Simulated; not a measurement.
# Charge state 0 of C_i (6-fold void) in SiC (F-43m), part 2 of 2

Wanted: the geometry of C_i (6-fold void) at charge 0 in SiC (F-43m), and the states that it brings. We take a cell of 54 host atoms with 1 C put in.

Plane-wave PAW DFT, r2SCAN; relaxation and single points of a defect supercell.

So far. Step 2 (Relaxation, r2SCAN): Among the atoms that came to bonding distance: Si19–C55 1.88 Å (from 2.83); C24–C55 1.36 Å (from 1.81).

## 3. Levels and charges at this geometry

Level of this step: plane-wave PAW DFT, r2SCAN; single point of a neutral defect supercell on the structure relaxed with r2SCAN; PAW set soft_1.

This run also reports how far each state near the gap is spread.

The input, q0.point/input.yaml:

```yaml
crystal:
  checkpoint: "../q0.relax.run"
  host: checkpoint
basis:
  ecutwfc: 500
  xc_grid: 2
hamiltonian:
  xc: r2scan
  pseudopotentials: { kind: paw, paw: { folder: soft_1 } }
kpoints:
  mp_grid: { grid: [2, 2, 2], shift: [0.5, 0.5, 0.5] }
scf:
  occupations: { method: fixed }
  max_iter: 60
output:
  forces: true
  eigenvalues: true
  charged_corrections:
    epsilon: 7.06
    static_epsilon: 10.43
    defect_position: [0.208333, 0.208333, 0.708333]
  eigenstates: { localisation: true }
  populations: true
  band_densities: [{ bands: [v1, v1] }, { bands: [c1, c1] }]
  write_density: true
  write_potential: true
  volumetric_format: npy
checkpoint:
  read: "../q0.relax.run"
  write: "../q0.point.run"
  compress: false
  write_wavefunctions: false
  write_every: 100000
```

On the command line:

```console
$ dft run input.yaml --threads 4 --pin off --max-ram 7536MiB --backend cpu --events-out ev --progress --plain --runs-dir out
```

Numbers of over 12 decimals in the logs are rounded to 6 here.

What it wrote:

```text
[...]
crystal.checkpoint: the structure is that of <dir>, a `relax` run, at its step 24: its result, under r2scan at a charge of 0 e; 55 atoms read, 0 with a starting moment; crystal.structure_sha256 for this input is
[...]
Crystal: 55 atoms, lattice volume = 558.142 Å³
Basis set: ecut = 500 eV, 14163 PW (Γ), exchange–correlation on 144×144×144 points (8 copies of the dense FFT grid, shifted against one another)
Bands: 165, of which v1, the nominal top of the filled ones, is band 110 counted from 1 (109 counted from 0)
Symmetry: 1 space group operations
[...]
k-points: 4 of 8 (time reversal used)
[...]
SCF iter   1: F=—  HF=-24310.518917 eV  |F-HF|=—  |Δ(HF+E_count)|=         —  Δρ=1.41e-6  dr2=7.86e-9  dr2_τ=3.11e-10  ethr=1.13e-11  ⟨swp⟩=3.0  Hψ=1541  notcnv=0
[...]
SCF iter   2: F=-24310.518917 eV  HF=-24310.518917 eV  |F-HF|=2.28e-9  |Δ(HF+E_count)|=   3.71e-9  Δρ=8.95e-7  dr2=3.21e-9  dr2_τ=6.06e-11  ethr=3.57e-12  ⟨swp⟩=7.0  Hψ=3183  notcnv=0
SCF 1 converged in 2 iterations: F = -24310.518917 eV  dr2 = 3.21e-9
[...]
SCF converged after 2 iterations
Free energy (F): -24310.518917 eV
[...]
Internal energy: -24310.518917 eV  (E = F + TS)
E sigma→0 (E₀):  -24310.518917 eV
Fermi energy:    10.980064 eV
[...]
--- Forces (eV/Å), atoms counted from 1 ---
  atom   1  Si     0.00107902     0.00204554     0.00167211
  atom   2  C      0.00043378    -0.00498216     0.00163761
  [... 3 atoms left out ...]
  atom   6  C      0.00151372    -0.00327554     0.00120862
  [... 4 atoms left out ...]
  atom  11  Si    -0.00174001     0.00410614    -0.00215911
  atom  12  C     -0.00119124    -0.00149972     0.00024597
  [... 6 atoms left out ...]
  atom  19  Si     0.00313683    -0.00322226    -0.00480327
  [... 2 atoms left out ...]
  atom  22  C      0.00059413     0.00112428     0.00074372
  atom  23  Si    -0.00574804     0.00089172     0.00369954
  atom  24  C     -0.00560737    -0.00103167    -0.00772050
  [... 3 atoms left out ...]
  atom  28  C     -0.00294487    -0.00030665     0.00041839
  atom  29  Si     0.00027256     0.00035758    -0.00447009
  [... 25 atoms left out ...]
  atom  55  C      0.00872504     0.00439446     0.00361780
  max |Σ_I F_I| component: 2.58e-3 eV/Å
--- Band table (eV) ---
[...]
[... further k-points left out ...]
--- Löwdin populations: 55 sites ---
  site symbol       q [e]
     0     Si      2.9402
     1      C      4.9953
  [... 3 atoms left out ...]
     5      C      4.9710
  [... 4 atoms left out ...]
    10     Si      2.9355
    11      C      4.9720
  [... 6 atoms left out ...]
    18     Si      2.8597
  [... 2 atoms left out ...]
    21      C      4.9762
    22     Si      2.9041
    23      C      4.3488
  [... 3 atoms left out ...]
    27      C      4.9763
    28     Si      2.9068
  [... 25 atoms left out ...]
    54      C      4.7119
  spilling = 0.010583 (of n_electrons = 220.000000)
--- Band densities, each state counted as filled ---
  window                                       electrons  max residual (eV)  cut levels
  bands: [v1, v1]                               2.000000             3.5e-9           0
  bands: [c1, c1]                               2.000000             7.6e-5           0
```

The job ended after 19 s (4 threads of Intel Xeon Platinum 8259CL at 2.50GHz (Skylake/Cascade Lake), shared host; peak memory 2.4 GiB; 70 s of CPU time).

From eigenstates.tsv, first k-point; energies on the run's zero. The participation number counts the atoms that a state is spread over, of 55; bands count from 0.

| spin | band | energy (eV) | occupation | participation | largest share on | share |
| --- | --- | --- | --- | --- | --- | --- |
| both | 104 | 8.735 | 2.00 | 40.4 | C42 | 0.05 |
| both | 105 | 8.816 | 2.00 | 42.5 | C34 | 0.04 |
| both | 106 | 8.896 | 2.00 | 32.9 | C42 | 0.07 |
| both | 107 | 9.321 | 2.00 | 39.4 | C14 | 0.04 |
| both | 108 | 9.379 | 2.00 | 40.1 | C2 | 0.04 |
| both | 109 | 10.307 | 2.00 | 8.7 | C24 | 0.22 |
| both | 110 | 11.558 | 0.00 | 5.0 | C24 | 0.42 |
| both | 111 | 12.227 | 0.00 | 45.5 | Si41 | 0.06 |
| both | 112 | 12.397 | 0.00 | 49.6 | Si29 | 0.03 |
| both | 113 | 12.597 | 0.00 | 48.7 | Si7 | 0.03 |
| both | 114 | 13.034 | 0.00 | 49.8 | Si41 | 0.04 |

Under r2SCAN at the first k-point of a 2×2×2 shifted mesh, the highest filled state is spread over 9 of 55 atoms, and the lowest empty one, 1.25 eV above it, is spread over 5 of 55 atoms.

Löwdin populations of the atoms near the centre, and their excess over far atoms of the same element, which can also hold differences between inequivalent host sites (the log counts sites from 0):

| atom | distance from the centre (Å) | electrons | excess |
| --- | --- | --- | --- |
| C55 | 1.35 | 4.712 | -0.260 |
| Si29 | 1.79 | 2.907 | -0.039 |
| Si23 | 1.79 | 2.904 | -0.041 |
| C12 | 1.84 | 4.972 | 0.000 |
| C6 | 1.85 | 4.971 | -0.001 |
| Si11 | 1.87 | 2.935 | -0.010 |
| C24 | 2.70 | 4.349 | -0.623 |
| C28 | 2.83 | 4.976 | 0.005 |

Smooth density of the highest filled band in the ab plane at fractional z = 0.708, through the centre, with atoms of Si and C within 0.45 Å of it.

Ten steps, logarithmic in the rise over the least value, from '0' (0.00 Å⁻³) to '9' (0.24 Å⁻³), each cell a mean:
```
00000000001103688631110000
00000000000000356521111000
00000000010000023310111000
00000000011000000000111000
00000000011000000012100000
00000000000000000012210000
00000000000000000011121100
00000000000000000000012210
00000000000000000000001110
00000000000000000000000000
00000000000000000000000000
11100000000000000000000000
12100000010000000000000000
11100000011000000000000000
00000000011000000000000000
00001100000000000000000000
00000111110000000000000000
00000123332000000000000000
00000124554200000000000000
11000124787301100010000000
11001124799513431012010000
12101123689636765212222100
11100011356538997511112110
00000000123216998620100110
```
Columns run along a (9.2 Å), rows up along b (9.2 Å). Atoms in or near the plane, at fractional coordinates: Si at (0.00, 0.00), C at (0.07, 0.09), Si at (0.99, 0.34), C at (0.07, 0.42), Si at (0.00, 0.66), C at (0.08, 0.75), Si at (0.32, 0.01), Si at (0.32, 0.35), C at (0.41, 0.42), Si at (0.33, 0.67), C at (0.41, 0.76), C at (0.76, 0.09), Si at (0.66, 0.34), C at (0.74, 0.42) and more.

Smooth density of the lowest empty band in the ab plane at fractional z = 0.708, through the centre, with atoms of Si and C within 0.45 Å of it.

Ten steps, logarithmic in the rise over the least value, from '_' (0.06 × 1e-2 Å⁻³) to '@' (9.01 × 1e-2 Å⁻³), each cell a mean:
```
::::--------..--++**++--**%%@@@@##==..--++==::--==--
::..::------::..::----::==##%%%%##++....::--::::----
..__..::::--::::........--++******==--==--::::::::::
........::::::::::..____::--====--==**##**--::::::..
__..::--::..::::::--::__..::::::::==##%%##++::::::::
..__::--::........----::..__......--**####==..::--::
..__..::::..______..----::________::====----------::
::__....::......____..::::::........::....--==++==--
::..::::::::......____..::::::::..........--==++++==
--::------::::....____..::::::--::......::::--==++++
==----------::::..........::::::::..__..::::----====
------------::::..::::::..::::::::::....::::::::----
::----====::::......----::::::::::::::::....::::::..
__::++**++--..______..::::....::....::::..____....__
__::++##**==::..::..__......__....__..----..____..__
__..--++++========--....::..________..::--::::......
..__..::::--++####++--::::::::____......::::::--::::
__......__::++##%%##==::--==--..__......::::------::
....::::____--**%%%%**::==++++--..::--....::--------
--::====::..::==##%%**::**####++::==++==--------====
++==++**++--++**####++::**%%@@##====####++++++======
++**++##**==**%%@@%%**..++%%@@@@##==##@@##******++++
==++==++**==++##@@@@##--++**%%%%##++++%%%%++++**++==
::--==--==----++##%%**--##@@@@##**==--**##++--++++==
```
Columns run along a (9.2 Å), rows up along b (9.2 Å). Atoms in or near the plane, at fractional coordinates: Si at (0.00, 0.00), C at (0.07, 0.09), Si at (0.99, 0.34), C at (0.07, 0.42), Si at (0.00, 0.66), C at (0.08, 0.75), Si at (0.32, 0.01), Si at (0.32, 0.35), C at (0.41, 0.42), Si at (0.33, 0.67), C at (0.41, 0.76), C at (0.76, 0.09), Si at (0.66, 0.34), C at (0.74, 0.42) and more.

Valence density in the ab plane at fractional z = 0.708, through the centre, with atoms of Si and C within 0.45 Å of it. It is the smooth field of the valence electrons, not physical close to the nuclei.

Ten even steps from '0' (0.1 e/Å³) to '9' (1.7 e/Å³), each cell a mean:
```
01211211011101244211222210
22100011222100012211110011
34310001344200001233210002
46531001357420000245420001
48963101269852101268842001
48996311259985211369984212
36887521246886421258996421
13444431023444320134565420
01211121011111111012222220
22110001222100011221100112
44310001243200001343100002
57631001256420001466310002
59963101369852101479741012
58996311369985212479974212
36887421247886421357875311
13444321124444320134444310
01211121111111211012111110
22100012321000011222100012
44210013552100001343200002
57521013675210001367420002
58963113698521001269952112
58996322578654321259995212
46887421355456763246886421
13444421122223675223554320
```
Columns run along a (9.2 Å), rows up along b (9.2 Å). Atoms in or near the plane, at fractional coordinates: Si at (0.00, 0.00), C at (0.07, 0.09), Si at (0.99, 0.34), C at (0.07, 0.42), Si at (0.00, 0.66), C at (0.08, 0.75), Si at (0.32, 0.01), Si at (0.32, 0.35), C at (0.41, 0.42), Si at (0.33, 0.67), C at (0.41, 0.76), C at (0.76, 0.09), Si at (0.66, 0.34), C at (0.74, 0.42) and more.

## 4. Outcome

| Quantity | Value |
| --- | --- |
| charge | 0 |
| total moment | none, the run has no spin polarisation |
| energy gained in the first finished relaxation of this state as set up | 5.62 eV, from the start as set up |
| largest displacement from the places given at the start | 1.35 Å |
| neighbours of C55 | C 1.36, Si 1.84, Si 1.85, Si 1.88, C 2.72, C 2.72 Å |
| highest filled state at the first k-point | spread over 9 of 55 atoms |
| lowest empty state at the first k-point | 1.25 eV above it, spread over 5 of 55 atoms |

**Reading.** At charge 0 the cell relaxes by 5.62 eV from its start (a figure that depends in part on that start) in its first finished relaxation; after the last one (r2SCAN) atoms stand up to 1.35 Å from the places given at the start; at the first k-point the highest filled state is spread over 9 of 55 atoms and the lowest empty one lies 1.25 eV above it. The energy fell by 5.616 eV from the randomly displaced start; against the sites as typed, C55 ends farthest off, by 1.35 Å, once the mean shift is taken out. C55 ends 1.35 Å from where it was put, so the defect's name tells the start alone. Keep in mind: r2SCAN makes the gap too small and tends to spread out bound carriers.

[Logs are printed without paths, hosts, clocks, repeated set-up lines and the standing remarks that a program may print on its own settings, such as how far it seeks lower states.]

[Hosts, paths, dates, database ids (printed as entryN), source tags and the programs' standing remarks are cut or masked in the printed files.]

[A defect's name tells the site on which it was built; relaxed atoms can leave that site.]

[For some hosts the program warned that the k-mesh of the response run may be too coarse for force constants and the static dielectric constant; such warnings are not shown here.]
